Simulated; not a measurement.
# Does disorder add resistance in series? Pt(111) layers with 50 % Ru

Two lengths of the disordered region are known. What area resistance does the third give?

How it was computed: unnamed code, plane waves with PAW datasets at their recommended cutoffs (420 eV for most), Fermi-Dirac smearing; ballistic transmission by layer matching. The area resistance is RA = A (h/2e²)(1/T − 1/N), with T the zone-mean transmission per spin and N the lead's channels, both averaged over a few energies near the Fermi level; for magnets each spin is taken apart, with h/e², and the two conduct in parallel. Lateral cell 2x2, PBE, a fresh random draw for each length.

The runs, with one result withheld:

| length (Å) | channels N | RA (fΩ m²) |
| --- | --- | --- |
| 9.06 | 6.753 | 0.623 |
| 18.1 | 6.747 | 1.11 |
| 27.2 | 6.753 | ? |

Worked fit:

Ohm's law makes RA linear in the length: the slope is (1.11 − 0.623)/(18.1 − 9.06) = 0.0537 fΩ m² per Å, or 54 µΩ cm. Then 1.11 + 0.0537 × 9.06. Predicted: 1.59 fΩ m².

**The withheld run.**

1.39 fΩ m², so the prediction is 15 % too high. The three lengths together give 42 µΩ cm. The two increments are 0.49 and 0.28 fΩ m²; with one draw for each length, their difference can't be told from scatter.

**Limits.** The scatterers repeat sideways with the small cell. The slope is a raw one; a model of isotropic scattering puts it 1.01 times the bulk value over these lengths. Atoms sit unrelaxed on the host's lattice, and the pair may not mix at random in practice. Spin-orbit coupling is left out, which matters for Pt.

Measured cost of this study's runs, whether or not they are used above (SCF and transmission, PBE, k-mesh 5×5×1, cutoff 420 eV), all on 4 threads of Intel Xeon Platinum 8375C at 2.90GHz (Ice Lake), shared host:

| formula | atoms | wall time |
| --- | --- | --- |
| RuPt4 | 40 | 4.3 min |
| Ru2Pt5 | 56 | 7.8 min |
| RuPt2 | 72 | 12 min |
